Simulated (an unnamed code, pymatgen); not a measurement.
# Indexing a powder pattern

A single-phase powder gives the lines below with neutrons of λ = 2.52 Å (absorption by In left out). Its formula is Mn2InMo4. Its calculated density is 8.29 g/cm³.

The pattern is calculated, not measured: kinematic powder neutron diffraction, constant wavelength, bound coherent scattering lengths of natural elements, Lorentz factor 1/(sin² θ cos θ), nuclear scattering alone (pymatgen; isotropic B of 1.22 Å² (In), 1.3 Å² (Mo) and 1.46 Å² (Mn)). In this Laue class inequivalent planes fall at the same angle; a line is named by one strong member, which may differ between radiations. Listed are the 25 strongest lines between 10° and 140°.

| 2θ (°) | I |
| --- | --- |
| 26.289 | 2.1 |
| 39.889 | 7.6 |
| 48.413 | 39.5 |
| 49.070 | 31.4 |
| 51.635 | 1.7 |
| 53.501 | 8.1 |
| 58.274 | 26.7 |
| 61.134 | 80.9 |
| 67.708 | 6.0 |
| 69.293 | 26.7 |
| 84.058 | 1.8 |
| 86.034 | 3.5 |
| 90.006 | 24.4 |
| 95.943 | 1.4 |
| 99.419 | 4.5 |
| 103.463 | 10.4 |
| 109.654 | 12.7 |
| 110.180 | 10.3 |
| 111.747 | 4.5 |
| 113.910 | 3.1 |
| 118.310 | 12.1 |
| 121.154 | 39.2 |
| 128.372 | 3.6 |
| 130.280 | 100.0 |
| 136.376 | 28.8 |

Q: What are the crystal system, the lattice parameters and the possible space groups?

A cell with hexagonal axes accounts for every line: 1/d² = 4(h² + hk + k²)/(3a²) + l²/c². Least squares over the listed lines gives 4/(3a²) = 0.104991 and 1/c² = 0.000905 Å⁻².

| 2θ (°) | 1/d² obs | hkl | 1/d² calc |
| --- | --- | --- | --- |
| 26.289 | 0.03257 | 006 | 0.03257 |
| 39.889 | 0.07329 | 009 | 0.07329 |
| 48.413 | 0.10590 | 101 | 0.10590 |
| 49.070 | 0.10861 | 012 | 0.10861 |
| 51.635 | 0.11947 | 104 | 0.11947 |
| 53.501 | 0.12761 | 015 | 0.12761 |
| 58.274 | 0.14933 | 107 | 0.14933 |
| 61.134 | 0.16290 | 018 | 0.16290 |
| 67.708 | 0.19548 | 1 0 10 | 0.19547 |
| 69.293 | 0.20358 | 0 0 15 | 0.20358 |
| 84.058 | 0.28234 | 0 1 14 | 0.28233 |
| 86.034 | 0.29316 | 0 0 18 | 0.29316 |
| 90.006 | 0.31497 | 110 | 0.31497 |
| 95.943 | 0.34755 | 116 | 0.34755 |

(The table shows the first 14 lines; the rest index alike.) Cell: a = 3.5636 Å, c = 33.2445 Å; volume 365.6 Å³.

All indices obey -h+k+l=3n, so the lattice is rhombohedrally centred (R). The space group sets no further condition on zones or rows. Absences alone leave R3, R-3, R32, R3m and R-3m; intensities must choose among them.

Z = ρV/(1.6605 M) = 8.29 × 365.6/(1.6605 × 608.45) = 3.00, so Z = 3.

The pattern was computed from this structure, Mn2InMo4, R-3m (no. 166):

| site | atom | x | y | z |
| --- | --- | --- | --- | --- |
| 3a | In | 0 | 0 | 0 |
| 6c | Mo | 0 | 0 | 0.7365 |
| 6c | Mo | 0 | 0 | 0.8616 |
| 6c | Mn | 2/3 | 1/3 | 0.8960 |

A made-up structure: cell and coordinates come from a PBE relaxation of a made-up starting structure.

Run times and hardware (Mn2InMo4), all on 4 threads of AMD EPYC 9B45 (Zen 5), shared host:

| program | run | level | atoms | k-mesh | cutoff | wall time |
| --- | --- | --- | --- | --- | --- | --- |
| pymatgen | neutron powder pattern | – | – | – | – | 0.92 s |
| unnamed code | cell relaxation | PBE, spin-polarised | 7 | 9×9×9 | 420 eV | 2 min |

[A formula made up here can match a known compound.]
